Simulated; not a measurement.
```
LaAs (model cell, started as zinc blende): from the cell to its phonons
1.0
     0.00000    3.39994    3.39994
     3.39994    0.00000    3.39994
     3.39994    3.39994    0.00000
La As
1 1
Direct
  0.00000 0.00000 0.00000
  0.25000 0.25000 0.25000
# method: DFT r2SCAN, scalar-relativistic, plane waves, PAW
# program: unnamed code
# settings of one run: cutoff 500 eV, 8×8×8 k-mesh, 4×4×4 q-mesh, fixed occupations
# cost: 4 runs, 14 min in all on 4 threads of Arm Neoverse V2, shared host (the runs of this entry)
# notes: The structure was built from a prototype and need not be the compound’s stable phase. The program’s warnings: phonon interpolation lacks quadrupole term and vibrations at or below zero. The program warns that the interpolation holds no quadrupole term, so branches close to Γ can be off in this crystal. Spin-orbit coupling is left out, which can matter for the heavy elements here. The starting cell was built on a prototype and not taken from a measurement, so the phase need not exist. With the macroscopic field of the longitudinal modes the top of the zone-centre spectrum lies at 212 cm⁻¹, against 165 cm⁻¹ without it. [rest of the remark cut]
# space group after relaxation (within 0.01 Å): F-43m
# volume per atom: 39.3 Å³
# gap on the k-mesh: 1.68 eV
# highest optical mode at the zone centre (no LO-TO term): 165 cm⁻¹
# top of the zone-centre spectrum with the field: 212 cm⁻¹
# lowest optical zone-centre mode: 165 cm⁻¹
# mean high-frequency dielectric constant: 7.37
# mean static dielectric constant: 12.1
# largest Born charge (third of the trace): 3.17 e
# lowest mode on the q mesh (acoustic modes at Γ apart): 18.8 cm⁻¹
# highest frequency on the path or at a solved wavevector: 212 cm⁻¹
# imaginary modes on the 4×4×4 q mesh: none
```

[Logs are printed without paths, hosts, clocks, repeated set-up lines and the standing remarks that a program may print on its own settings, such as how far it seeks lower states.]

[Hosts, paths, dates, database ids (printed as entryN), source tags and the programs' standing remarks are cut or masked in the printed files.]
